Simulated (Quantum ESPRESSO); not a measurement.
# CrO2: valence-band photoemission, part 18 of 22

Aim: the valence spectrum of CrO2 from He I to hard X-rays, and which orbitals make each feature.

Quantum ESPRESSO 7.5; DFT, LDA, plane waves, ultrasoft GBRV pseudopotentials, scalar-relativistic (the session's first sound run).

So far. Step 13 (Antiparallel moments: bands): Of the bands kept, 4 cross the Fermi level on this path, both spins counted. Step 17 (Another Hubbard U: bands): Of the bands kept, 3 cross the Fermi level on this path, both spins counted.

### 19. Other settings: levels for the DOS

This step: DFT, LDA, plane waves, ultrasoft GBRV pseudopotentials, scalar-relativistic (Quantum ESPRESSO 7.5).

The levels for the density of states are solved on the fixed potential, without another SCF cycle.

Input file nscf.in:

```
&control
  calculation = 'nscf'
  prefix = 'pes'
  outdir = './tmp'
  pseudo_dir = './pp'
  verbosity = 'high'
/
&system
  ibrav = 0
  nat = 6
  ntyp = 2
  ecutwfc = 40.0
  ecutrho = 200.0
  occupations = 'smearing'
  nbnd = 44
  smearing = 'fd'
  degauss = 0.00147
  nspin = 2
  starting_magnetization(1) = 0.214
/
&electrons
  conv_thr = 3.6e-08
  mixing_beta = 0.3
  electron_maxstep = 120
  diagonalization = 'rmm-davidson'
  diago_full_acc = .true.
/
ATOMIC_SPECIES
Cr 51.9961 cr_lda_v1.5.uspp.F.UPF
O 15.9990 o_lda_v1.2.uspp.F.UPF
CELL_PARAMETERS angstrom
 4.421000000 0.000000000 0.000000000
 0.000000000 4.421000000 0.000000000
 0.000000000 0.000000000 2.917000000
ATOMIC_POSITIONS crystal
Cr 0.500000000 0.500000000 0.500000000
Cr 0.000000000 0.000000000 0.000000000
O 0.801000000 0.199000000 0.500000000
O 0.699000000 0.699000000 0.000000000
O 0.199000000 0.801000000 0.500000000
O 0.301000000 0.301000000 0.000000000
K_POINTS automatic
8 8 12 0 0 0
```

Run with:

```sh
$ OMP_NUM_THREADS=1 mpirun -n 4 pw.x -nk 4 -in nscf.in > nscf.out
```

Log:

```text
[banner, memory and clock lines left out]
Program PWSCF v.7.5 starts

          URL

     Atomic positions and unit cell read from directory:
     ./tmp/pes.save/

     Message from routine setup:
     using ibrav=0 with symmetry is DISCOURAGED, use correct ibrav instead

     G-vector sticks info

     bravais-lattice index     =            0
     lattice parameter (alat)  =       8.3545  a.u.
     unit-cell volume          =     384.7460 (a.u.)^3
     number of atoms/cell      =            6
     number of atomic types    =            2
     number of electrons       =        52.00
     number of Kohn-Sham states=           44
     kinetic-energy cutoff     =      40.0000  Ry
     charge density cutoff     =     200.0000  Ry
     Exchange-correlation= SLA  PZ   NOGX NOGC
                           (   1   1   0   0   0   0   0)

     celldm(1)=   8.354479  celldm(2)=   0.000000  celldm(3)=   0.000000
     celldm(4)=   0.000000  celldm(5)=   0.000000  celldm(6)=   0.000000

     crystal axes: (cart. coord. in units of alat)
               a(1) = (   1.000000   0.000000   0.000000 )
               a(2) = (   0.000000   1.000000   0.000000 )
               a(3) = (   0.000000   0.000000   0.659805 )

     reciprocal axes: (cart. coord. in units 2 pi/alat)
               b(1) = (  1.000000  0.000000  0.000000 )
               b(2) = (  0.000000  1.000000  0.000000 )
               b(3) = (  0.000000  0.000000  1.515598 )

     PseudoPot. # 1 for Cr read from file:
     ./pp/cr_lda_v1.5.uspp.F.UPF
     Pseudo is Ultrasoft + core correction, Zval = 14.0
     Generated by new atomic code, or converted to UPF format
     Using radial grid of  857 points,  6 beta functions with:
                l(1) =   0
                l(2) =   0
                l(3) =   1
                l(4) =   1
                l(5) =   2
                l(6) =   2
     Q(r) pseudized with  8 coefficients,  rinner =    0.950   0.950   0.950
                                                       0.950   0.950

     PseudoPot. # 2 for O  read from file:
     ./pp/o_lda_v1.2.uspp.F.UPF
     Pseudo is Ultrasoft + core correction, Zval =  6.0
     Generated by new atomic code, or converted to UPF format
     Using radial grid of  737 points,  5 beta functions with:
                l(1) =   0
                l(2) =   0
                l(3) =   1
                l(4) =   1
                l(5) =   2
     Q(r) pseudized with  8 coefficients,  rinner =    0.900   0.900   0.900
                                                       0.900   0.900

     atomic species   valence    mass     pseudopotential
     Cr               14.00    51.99610     Cr( 1.00)
     O                 6.00    15.99900     O ( 1.00)

     Starting magnetic structure
     atomic species   magnetization
     Cr              0.214
     O               0.000

     16 Sym. Ops., with inversion, found ( 8 have fractional translation)

                                    s                        frac. trans.

      isym =  1     identity

 cryst.   s( 1) = (     1          0          0      )
                  (     0          1          0      )
                  (     0          0          1      )

 cart.    s( 1) = (  1.0000000  0.0000000  0.0000000 )
                  (  0.0000000  1.0000000  0.0000000 )
                  (  0.0000000  0.0000000  1.0000000 )

      isym =  2     180 deg rotation - cart. axis [0,0,1]

 cryst.   s( 2) = (    -1          0          0      )
                  (     0         -1          0      )
                  (     0          0          1      )

 cart.    s( 2) = ( -1.0000000  0.0000000  0.0000000 )
                  (  0.0000000 -1.0000000  0.0000000 )
                  (  0.0000000  0.0000000  1.0000000 )

      isym =  3     180 deg rotation - cart. axis [0,1,0]

 cryst.   s( 3) = (    -1          0          0      )    f =(  0.5000000 )
                  (     0          1          0      )       (  0.5000000 )
                  (     0          0         -1      )       (  0.5000000 )

 cart.    s( 3) = ( -1.0000000  0.0000000  0.0000000 )    f =(  0.5000000 )
                  (  0.0000000  1.0000000  0.0000000 )       (  0.5000000 )
                  (  0.0000000  0.0000000 -1.0000000 )       (  0.3299027 )

      isym =  4     180 deg rotation - cart. axis [1,0,0]

 cryst.   s( 4) = (     1          0          0      )    f =(  0.5000000 )
                  (     0         -1          0      )       (  0.5000000 )
                  (     0          0         -1      )       (  0.5000000 )

 cart.    s( 4) = (  1.0000000  0.0000000  0.0000000 )    f =(  0.5000000 )
                  (  0.0000000 -1.0000000  0.0000000 )       (  0.5000000 )
                  (  0.0000000  0.0000000 -1.0000000 )       (  0.3299027 )

      isym =  5     180 deg rotation - cart. axis [1,1,0]

 cryst.   s( 5) = (     0          1          0      )
                  (     1          0          0      )
                  (     0          0         -1      )

 cart.    s( 5) = (  0.0000000  1.0000000  0.0000000 )
                  (  1.0000000  0.0000000  0.0000000 )
                  (  0.0000000  0.0000000 -1.0000000 )

      isym =  6     180 deg rotation - cart. axis [1,-1,0]

 cryst.   s( 6) = (     0         -1          0      )
                  (    -1          0          0      )
                  (     0          0         -1      )

 cart.    s( 6) = (  0.0000000 -1.0000000  0.0000000 )
                  ( -1.0000000  0.0000000  0.0000000 )
                  (  0.0000000  0.0000000 -1.0000000 )

      isym =  7      90 deg rotation - cart. axis [0,0,-1]

 cryst.   s( 7) = (     0         -1          0      )    f =(  0.5000000 )
                  (     1          0          0      )       (  0.5000000 )
                  (     0          0          1      )       (  0.5000000 )

 cart.    s( 7) = (  0.0000000  1.0000000  0.0000000 )    f =(  0.5000000 )
                  ( -1.0000000  0.0000000  0.0000000 )       (  0.5000000 )
                  (  0.0000000  0.0000000  1.0000000 )       (  0.3299027 )

      isym =  8      90 deg rotation - cart. axis [0,0,1]

 cryst.   s( 8) = (     0          1          0      )    f =(  0.5000000 )
                  (    -1          0          0      )       (  0.5000000 )
                  (     0          0          1      )       (  0.5000000 )

 cart.    s( 8) = (  0.0000000 -1.0000000  0.0000000 )    f =(  0.5000000 )
                  (  1.0000000  0.0000000  0.0000000 )       (  0.5000000 )
                  (  0.0000000  0.0000000  1.0000000 )       (  0.3299027 )

      isym =  9     inversion

 cryst.   s( 9) = (    -1          0          0      )
[...]
27.5972  29.1004  29.1004  29.1669

     occupation numbers
     1.0000   1.0000   1.0000   1.0000   1.0000   1.0000   1.0000   1.0000
     1.0000   1.0000   1.0000   1.0000   1.0000   1.0000   1.0000   1.0000
     1.0000   1.0000   1.0000   1.0000   1.0000   1.0000   1.0000   1.0000
     1.0000   1.0000   1.0000   1.0000   1.0000   0.0000   0.0000   0.0000
     0.0000   0.0000   0.0000   0.0000   0.0000   0.0000   0.0000   0.0000
     0.0000   0.0000   0.0000   0.0000

          k = 0.0000 0.0000 0.1263 (  1639 PWs)   bands (ev):

   -62.3822 -62.3766 -34.1239 -34.1239 -33.9865 -33.9865 -33.9388 -33.9230
    -9.0936  -7.3269  -6.9197  -6.9197   2.7738   3.4129   3.8709   4.9142
     4.9142   6.6024   6.6024   6.6248   8.1407   8.6465   8.6465   9.2498
     9.3847   9.4523   9.6215   9.8259   9.8259  11.6605  11.6815  13.8752
    13.8752  15.0254  17.9660  21.2477  21.2477  23.9993  24.6594  25.3570
    27.5008  28.6962  28.9308  29.0265

     occupation numbers
     1.0000   1.0000   1.0000   1.0000   1.0000   1.0000   1.0000   1.0000
[...]
0.0000   0.0000   0.0000   0.0000

          k = 0.0000 0.0000 0.2526 (  1643 PWs)   bands (ev):

[...]
27.2730  27.7644  28.2763  28.7753

     occupation numbers
[...]
0.0000   0.0000   0.0000   0.0000

          k = 0.0000 0.0000 0.3789 (  1655 PWs)   bands (ev):

[...]
26.8585  27.0409  27.6188  28.3287

     occupation numbers
[...]
0.0000   0.0000   0.0000   0.0000

          k = 0.0000 0.0000 0.5052 (  1659 PWs)   bands (ev):

[...]
26.3771  26.8516  27.2229  27.7885

     occupation numbers
[...]
0.0000   0.0000   0.0000   0.0000

          k = 0.0000 0.0000 0.6315 (  1639 PWs)   bands (ev):

[...]
26.5383  26.6810  27.3321  27.3321

     occupation numbers
[...]
0.0000   0.0000   0.0000   0.0000

          k = 0.0000 0.0000-0.7578 (  1644 PWs)   bands (ev):

[...]
26.5639  26.5639  27.1426  27.1426

     occupation numbers
[...]
0.0000   0.0000   0.0000   0.0000

          k = 0.0000 0.1250 0.0000 (  1635 PWs)   bands (ev):

[...]
27.5253  28.9943  29.1966  29.3140

     occupation numbers
[...]
0.0000   0.0000   0.0000   0.0000

          k = 0.0000 0.1250 0.1263 (  1643 PWs)   bands (ev):

[...]
occupation numbers
[...]
k = 0.0000 0.1250 0.2526 (  1651 PWs)   bands (ev):

[...]
occupation numbers
[...]
k = 0.0000 0.1250 0.3789 (  1646 PWs)   bands (ev):

[...]
occupation numbers
[...]
k = 0.0000 0.1250 0.5052 (  1652 PWs)   bands (ev):

[...]
occupation numbers
[...]
k = 0.0000 0.1250 0.6315 (  1643 PWs)   bands (ev):

[...]
occupation numbers
[...]
k = 0.0000 0.1250-0.7578 (  1638 PWs)   bands (ev):

[...]
occupation numbers
[...]
k = 0.0000 0.2500 0.0000 (  1637 PWs)   bands (ev):

[...]
occupation numbers
[...]
k = 0.0000 0.2500 0.1263 (  1638 PWs)   bands (ev):

[...]
occupation numbers
[...]
k = 0.0000 0.2500 0.2526 (  1650 PWs)   bands (ev):

[...]
k = 0.0000 0.2500 0.3789 (  1647 PWs)   bands (ev):

[...]
k = 0.0000 0.2500-0.7578 (  1638 PWs)   bands (ev):

[...]
k = 0.0000 0.3750-0.7578 (  1630 PWs)   bands (ev):

[...]
k = 0.0000-0.5000 0.0000 (  1660 PWs)   bands (ev):

[...]
k = 0.0000-0.5000 0.1263 (  1650 PWs)   bands (ev):

[...]
k = 0.0000-0.5000 0.2526 (  1654 PWs)   bands (ev):

[...]
k = 0.0000-0.5000 0.3789 (  1656 PWs)   bands (ev):

[...]
k = 0.0000-0.5000 0.5052 (  1636 PWs)   bands (ev):

[...]
k = 0.0000-0.5000 0.6315 (  1640 PWs)   bands (ev):

[...]
k = 0.0000-0.5000-0.7578 (  1628 PWs)   bands (ev):

[...]
k = 0.1250 0.1250-0.7578 (  1630 PWs)   bands (ev):

[...]
k = 0.1250 0.2500-0.7578 (  1650 PWs)   bands (ev):

[...]
k = 0.1250 0.3750-0.7578 (  1634 PWs)   bands (ev):

[...]
k = 0.1250-0.5000 0.0000 (  1656 PWs)   bands (ev):

[...]
k = 0.1250-0.5000 0.1263 (  1654 PWs)   bands (ev):

[...]
k = 0.1250-0.5000 0.2526 (  1654 PWs)   bands (ev):

[...]
k = 0.1250-0.5000 0.3789 (  1636 PWs)   bands (ev):

[...]
k = 0.1250-0.5000 0.5052 (  1638 PWs)   bands (ev):

[...]
k = 0.1250-0.5000 0.6315 (  1636 PWs)   bands (ev):

[...]
k = 0.1250-0.5000-0.7578 (  1624 PWs)   bands (ev):

[...]
k = 0.2500 0.2500-0.7578 (  1640 PWs)   bands (ev):

[...]
-7.5247  -7.4455  -7.2179  -7.1410   3.609
[... cut ...]
[...]
k =-0.5000-0.5000 0.5052 (  1632 PWs)   bands (ev):

[...]
k =-0.5000-0.5000 0.6315 (  1624 PWs)   bands (ev):

[...]
k =-0.5000-0.5000-0.7578 (  1632 PWs)   bands (ev):

[...]
------ SPIN DOWN ----------

[...]
k = 0.0000 0.0000-0.7578 (  1644 PWs)   bands (ev):

[...]
k = 0.0000 0.1250 0.3789 (  1646 PWs)   bands (ev):

[...]
occupation numbers
[...]
k = 0.0000 0.1250 0.5052 (  1652 PWs)   bands (ev):

[...]
occupation numbers
[...]
k = 0.0000 0.1250 0.6315 (  1643 PWs)   bands (ev):

[...]
occupation numbers
[...]
k = 0.0000 0.1250-0.7578 (  1638 PWs)   bands (ev):

[...]
occupation numbers
[...]
k = 0.0000 0.2500 0.0000 (  1637 PWs)   bands (ev):

[...]
27.8136  29.2703  29.6621  29.8659

     occupation numbers
[...]
0.0000   0.0000   0.0000   0.0000

          k = 0.0000 0.2500 0.1263 (  1638 PWs)   bands (ev):

[...]
27.7550  28.8305  28.9474  29.8626

     occupation numbers
[...]
0.0000   0.0000   0.0000   0.0000

          k = 0.0000 0.2500 0.2526 (  1650 PWs)   bands (ev):

[...]
27.5998  27.6665  28.3011  29.1394

     occupation numbers
[...]
0.0000   0.0000   0.0000   0.0000

          k = 0.0000 0.2500 0.3789 (  1647 PWs)   bands (ev):

[...]
26.6212  27.4363  27.7501  28.3109

     occupation numbers
[...]
1.0000   1.0000   1.0000   1.0000   1.0000   1.0000   1.0000   1.0000
     1.0000   1.0000   1.0000   1.0000   1.0000   1.0000   1.0000   1.0000
     0.0000   0.0000   0.0000   0.0000   0.0000   0.0000   0.0000   0.0000
     0.0000   0.0000   0.0000   0.0000   0.0000   0.0000   0.0000   0.0000
     0.0000   0.0000   0.0000   0.0000

          k = 0.0000 0.2500 0.5052 (  1653 PWs)   bands (ev):

   -60.1579 -60.1556 -32.1527 -32.1527 -31.8053 -31.8050 -31.7880 -31.7818
    -8.0510  -7.2794  -7.1801  -7.1092   4.3206   4.5318   4.7545   4.8696
     5.4669   5.5625   6.1476   6.8527   6.9686   7.6903   7.8777   8.5259
    11.0948  11.8882  12.0876  12.3030  12.5862  12.7221  13.8140  13.9110
```

Elapsed: 39 s, on 4 MPI ranks of Arm Neoverse V1, shared host.

The run finished; it serves as a test, and its numbers are not taken as the result.

(Part 18 of 22 ends here.)

[Logs are printed without paths, hosts, clocks, repeated set-up lines and the standing remarks that a program may print on its own settings, such as how far it seeks lower states.]

[Hosts, paths, dates, database ids (printed as entryN), source tags and the programs' standing remarks are cut or masked in the printed files.]

[Maps of the electrostatic potential energy from the unnamed code leave out the sawtooth potential of an applied field or a dipole correction, so their vacuum need not be flat; work functions include it.]

[Peak lists hold at most the 14 tallest peaks of each spectrum; further lines can be left out.]
